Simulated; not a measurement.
# Lattice and modes of GaAs(1−x)Sb(x) (zinc blende start), part 2 of 2

Aim: how do volume and zone-centre modes change with x in GaAs(1−x)Sb(x) (zinc blende start)?

DFT LDA, scalar-relativistic, plane waves, PAW; PAW set soft_1.

So far, highest mode at the zone centre of this cell (no LO-TO term) (cm⁻¹): step 4 (zone-centre modes of the member: x = 0) 269; step 7 (zone-centre modes of the member: x = 1) 226.

## Step 8: First relaxation: x = 0.75

The cell for x = 0.75 and its atoms are relaxed from a typed start.

System of this step: Ga4Sb3As. Symmetry: P-43m, No. 215, cubic system. The conventional cell has a = 5.987 Å, b = 5.987 Å, c = 5.987 Å, α = 90.00°, β = 90.00°, γ = 90.00°. Nearest to Ga lie 3 Sb at 2.59 Å and 1 As at 2.59 Å. As has 4 Ga at 2.59 Å nearest. Nearest to Sb lie 4 Ga at 2.59 Å. Farther neighbours are not listed.

Input file input.yaml:

```yaml
crystal:
  lattice:
    - [5.9875, 0.0, 0.0]
    - [0.0, 5.9875, 0.0]
    - [0.0, 0.0, 5.9875]
  atoms:
    - { symbol: Ga, position: [0.0, 0.0, 0.0] }
    - { symbol: Ga, position: [0.5, 0.5, 0.0] }
    - { symbol: Ga, position: [0.5, 0.0, 0.5] }
    - { symbol: Ga, position: [0.0, 0.5, 0.5] }
    - { symbol: As, position: [0.25, 0.75, 0.75] }
    - { symbol: Sb, position: [0.25, 0.25, 0.25] }
    - { symbol: Sb, position: [0.75, 0.75, 0.25] }
    - { symbol: Sb, position: [0.75, 0.25, 0.75] }
kpoints:
  mp_grid: { grid: [6, 6, 6], shift: [0.5, 0.5, 0.5] }
hamiltonian:
  xc: lda
  pseudopotentials: { kind: paw, paw: { folder: soft_1 }, xc_functional: pbe }
scf:
  occupations: { method: gaussian, width: 0.02 }
output:
  forces: true
  stress: true
  eigenvalues: true
relax:
  adjacent_minimum: "off"
  f_tol: 0.004
  max_steps: 80
  cell: { stress_tol: 0.04 }
```

Command:

```bash
> dft run input.yaml --threads 4 --pin off --max-ram 16384MiB --backend cpu --events-out ev --progress --plain --runs-dir out
```

Numbers of over 12 decimals in the logs are rounded to 6 here.

The log of the run:

```text
[...]
Crystal: 8 atoms, lattice volume = 214.653 Å³
Basis set: ecut = 420 eV, 4169 PW (Γ)
Bands: 68, of which v1, the nominal top of the filled ones, is band 56 counted from 1 (55 counted from 0)
Symmetry: 24 space group operations
[...]
k-points: 10 of 216 (time reversal used)
[...]
atoms:
    - { symbol: Ga, position: [0.00893052, -0.00893052, -0.00893052] }
    - { symbol: Ga, position: [0.491069, 0.508931, -0.00893052] }
    - { symbol: Ga, position: [0.491069, -0.00893052, 0.508931] }
    - { symbol: Ga, position: [0.00893052, 0.508931, 0.508931] }
    - { symbol: As, position: [0.25, 0.750000, 0.750000] }
    - { symbol: Sb, position: [0.25, 0.25, 0.25] }
    - { symbol: Sb, position: [0.750000, 0.750000, 0.25] }
    - { symbol: Sb, position: [0.750000, 0.25, 0.750000] }
[key lines of the parts left out:]
SCF converged after 6 iterations
Free energy (F): -38610.495367 eV
Fermi energy:    8.052895 eV
P = ⅓ Tr σ = -0.0195 GPa (-0.195 kbar)
```

The job ended after 21 s (4 threads of Arm Neoverse V2, shared host; peak memory 0.65 GiB; 80 s of CPU time).

Relaxation path:

```tsv
step	energy less that of the first step (eV)	largest force component (eV/Å)	pressure (GPa)	volume (Å³)
1	0.0000	0.5048	-0.96	214.65
2	-0.1320	0.3275	-0.12	209.85
3	-0.1859	0.0346	-0.11	210.00
4	-0.1868	0.0022	-0.02	209.64
5*	-0.1862	0.0022	-0.02	209.64
```

Relaxation steps marked * repeat the geometry before them on a plane-wave basis chosen anew for their cell, so energy and pressure can jump there.

The run keeps the 24 symmetry operations that it works with, so distortions that break them were not tested.

```tsv
conventional cell, symmetrised	before	after	change
a (Å)	5.987	5.940	-0.8 %
b (Å)	5.987	5.940	-0.8 %
c (Å)	5.987	5.940	-0.8 %
volume (Å³/atom)	26.83	26.20	-2.3 %
```

The atoms that moved most (Å, as changes of fractional coordinates times the final cell):

```tsv
atom	dx	dy	dz	length
Ga4	0.053	0.053	0.053	0.092
Ga3	-0.053	-0.053	0.053	0.092
Ga2	-0.053	0.053	-0.053	0.092
Ga1	0.053	-0.053	-0.053	0.092
```

Final coordinates:

```cif
data_structure
_symmetry_space_group_name_H-M 'P 1'
_symmetry_Int_Tables_number 1
_cell_length_a 5.9405
_cell_length_b 5.9405
_cell_length_c 5.9405
_cell_angle_alpha 90.000
_cell_angle_beta 90.000
_cell_angle_gamma 90.000
_cell_volume 209.64
loop_
_atom_site_label
_atom_site_type_symbol
_atom_site_fract_x
_atom_site_fract_y
_atom_site_fract_z
_atom_site_occupancy
Ga1 Ga 0.00893 0.99107 0.99107 1
Ga2 Ga 0.49107 0.50893 0.99107 1
Ga3 Ga 0.49107 0.99107 0.50893 1
Ga4 Ga 0.00893 0.50893 0.50893 1
As5 As 0.25000 0.75000 0.75000 1
Sb6 Sb 0.25000 0.25000 0.25000 1
Sb7 Sb 0.75000 0.75000 0.25000 1
Sb8 Sb 0.75000 0.25000 0.75000 1
```

The relaxation ends at 26.20 Å³/atom.

The cell shrank by 2.3 % in volume. From the first step to the last the energy fell by 0.186 eV, across changes of basis, and the largest move was 0.09 Å (Ga4 and 3 other atoms alike).

## Step 9: A member of the series: x = 0.75

The relaxation for x = 0.75 is finished with tight tolerances.

input.yaml, the sections that differ from step 8:

```yaml
crystal:
  lattice:
    - [5.9404966823, 0.0, 0.0]
    - [0.0, 5.9404966823, 0.0]
    - [0.0, 0.0, 5.9404966823]
  atoms:
    - { symbol: Ga, position: [0.0089305163, -0.0089305163, -0.0089305163] }
    - { symbol: Ga, position: [0.4910694837, 0.5089305163, -0.0089305163] }
    - { symbol: Ga, position: [0.4910694837, -0.0089305163, 0.5089305163] }
    - { symbol: Ga, position: [0.0089305163, 0.5089305163, 0.5089305163] }
    - { symbol: As, position: [0.25, 0.75, 0.75] }
    - { symbol: Sb, position: [0.25, 0.25, 0.25] }
    - { symbol: Sb, position: [0.75, 0.75, 0.25] }
    - { symbol: Sb, position: [0.75, 0.25, 0.75] }
scf:
  occupations: { method: fixed }
relax:
  adjacent_minimum: "off"
  f_tol: 0.001
  max_steps: 60
  cell: { stress_tol: 0.01 }
# kpoints, hamiltonian, output: as in step 8
```

The log of the run:

```text
[...]
Crystal: 8 atoms, lattice volume = 209.637 Å³
Basis set: ecut = 420 eV, 4067 PW (Γ)
Bands: 68, of which v1, the nominal top of the filled ones, is band 56 counted from 1 (55 counted from 0)
Symmetry: 24 space group operations
[...]
k-points: 10 of 216 (time reversal used)
[...]
atoms:
    - { symbol: Ga, position: [0.00896389, -0.00896389, -0.00896389] }
    - { symbol: Ga, position: [0.491036, 0.508964, -0.00896389] }
    - { symbol: Ga, position: [0.491036, -0.00896389, 0.508964] }
    - { symbol: Ga, position: [0.00896389, 0.508964, 0.508964] }
    - { symbol: As, position: [0.25, 0.750000, 0.750000] }
    - { symbol: Sb, position: [0.25, 0.25, 0.25] }
    - { symbol: Sb, position: [0.750000, 0.750000, 0.25] }
    - { symbol: Sb, position: [0.750000, 0.25, 0.750000] }
[key lines of the parts left out:]
SCF converged after 7 iterations
Free energy (F): -38610.495358 eV
Fermi energy:    7.882384 eV
P = ⅓ Tr σ = 0.0018 GPa (0.018 kbar)
```

Run time: 12 s. Hardware: 4 threads; peak memory 0.62 GiB.

Little changed from the start: no atom moved by 0.005 Å and no cell edge by 0.1 %.

The largest force component left is 0.14 meV/Å.

## Step 10: Zone-centre modes of the member: x = 0.75

The zone-centre modes follow for x = 0.75. This cell is a multiple of the primitive cell of the parent lattice, whose zone-edge modes fold onto its centre.

input.yaml, the sections that differ from step 9:

```yaml
crystal:
  lattice:
    - [5.9397657939, 0.0, 0.0]
    - [0.0, 5.9397657939, 0.0]
    - [0.0, 0.0, 5.9397657939]
  atoms:
    - { symbol: Ga, position: [0.0089638887, -0.0089638887, -0.0089638887] }
    - { symbol: Ga, position: [0.4910361113, 0.5089638887, -0.0089638887] }
    - { symbol: Ga, position: [0.4910361113, -0.0089638887, 0.5089638887] }
    - { symbol: Ga, position: [0.0089638887, 0.5089638887, 0.5089638887] }
    - { symbol: As, position: [0.25, 0.75, 0.75] }
    - { symbol: Sb, position: [0.25, 0.25, 0.25] }
    - { symbol: Sb, position: [0.75, 0.75, 0.25] }
    - { symbol: Sb, position: [0.75, 0.25, 0.75] }
output:
  eigenvalues: true
phonons:
  method: dfpt
# kpoints, hamiltonian, scf: as in step 9
# relax: removed
```

The log of the run:

```text
[...]
Crystal: 8 atoms, lattice volume = 209.560 Å³
Basis set: ecut = 420 eV, 4067 PW (Γ), exchange–correlation on 80×80×80 points (8 copies of the dense FFT grid, shifted against one another)
Bands: 68, of which v1, the nominal top of the filled ones, is band 56 counted from 1 (55 counted from 0)
Symmetry: 24 space group operations
k-points: 108 of 216 (irreducible under 1 space group operation, time reversal used)
[...]
k-point 107: bands = [... 52 lower, 5.7794, 5.9313, 6.5623, 6.6589, 9.3191, 9.7904, 10.5233, 10.6808, ... 8 higher]
[...]
k mesh reduced under 1 symmetry operation, with k and −k counted as one. Each operation leaves every solved perturbation unchanged. A smaller set is not used because it would not reduce the number of displacements times k-points to solve
  ASR residual: 1.393e-4 → 0.000e0 eV/Å²; symmetrization residual: 5.575e-5 eV/Å²
[...]
[key lines of the parts left out:]
SCF converged after 12 iterations
Free energy (F): -38610.495361 eV
Fermi energy:    7.882384 eV
```

It took 4 min on 4 threads; peak memory 4.6 GiB.

Without the LO-TO term. Patterns of degenerate modes are one choice out of their space. Modes at Γ, with each element's share of the kinetic energy:

```tsv
mode	frequency (cm⁻¹)	Ga %	As %	Sb %
1	0.0	39	10	51
2	0.0	39	10	51
3	0.0	39	10	51
4	56.2	41	0	59
5	56.2	41	0	59
6	56.2	41	0	59
7	58.0	47	19	34
8	58.0	47	19	34
9	58.0	47	19	34
10	172.7	5	21	74
11	172.7	5	21	74
12	172.7	5	21	74
13	207.5	100	0	0
14	215.2	59	0	41
15	215.2	59	0	41
16	215.2	59	0	41
17	216.2	100	0	0
18	216.2	100	0	0
19	219.4	55	17	28
20	219.4	55	17	28
21	219.4	55	17	28
22	237.4	54	33	13
23	237.4	54	33	13
24	237.4	54	33	13
```

Without the field, and with the three translations set apart, the lowest mode of the cell is real, 56.2 cm⁻¹, and the highest lies at 237.4 cm⁻¹.

For the highest mode at the zone centre of this cell (no LO-TO term), step 4 gave 269 cm⁻¹; this run, with Ga4Sb3As and x 0.75, gives 237 cm⁻¹ (-12 %).

## Step 11: All members side by side

The members are set side by side, also those not shown above.

One ordering for each x; the mixing energy is counted from the straight line between the two end members. Cells along the composition range:

```tsv
x	space group	mixing energy (meV/atom)	volume (Å³/atom)	first cell vector (Å)	third cell vector (Å)
0	F-43m	0	21.99	5.603	5.603
0.25	P-43m	25.88	23.37	5.718	5.718
0.75	P-43m	22.35	26.2	5.94	5.94
1	F-43m	0	27.66	6.049	6.049
```

Levels at the zone centre of the cell, translations apart; modes folded in from the zone edge are among them, so a column need not follow one mode. Zone-centre values along the composition range:

```tsv
x	lowest level (cm⁻¹)	highest level (cm⁻¹)
0	75.38	268.7
0.25	66.38	256.4
0.75	56.2	237.4
1	53.08	226.1
```

## Step 12: What came out

```yaml
members: 4
highest_level_no_lo_to_term_x_0: 268.7 cm⁻¹
highest_level_no_lo_to_term_x_1: 226.1 cm⁻¹
```

In words: The volume departs from the straight line between the end members by at most -0.19 %, at x = 0.75. The mixing energy is largest in size at x = 0.25, +25.9 meV/atom, so these ordered cells lie above the separated end members at zero temperature. The steps in x are uneven, as some compositions were not run. A cell of 8 atoms repeats one ordering, while a real alloy is disordered, so its lines broaden and gaps and mixing energies differ. These are harmonic frequencies at zero temperature: anharmonic shifts, linewidths and thermal expansion are left out. The PAW files were made for PBE; the program adapts parts of them to the functional of the run, but their partial waves stay those of PBE, an approximation that was not tested in this session. The k mesh is shifted off Γ, so the gap on the mesh misses a band edge that lies there.

[Logs are printed without paths, hosts, clocks, repeated set-up lines and the standing remarks that a program may print on its own settings, such as how far it seeks lower states.]

[Hosts, paths, dates, database ids (printed as entryN), source tags and the programs' standing remarks are cut or masked in the printed files.]
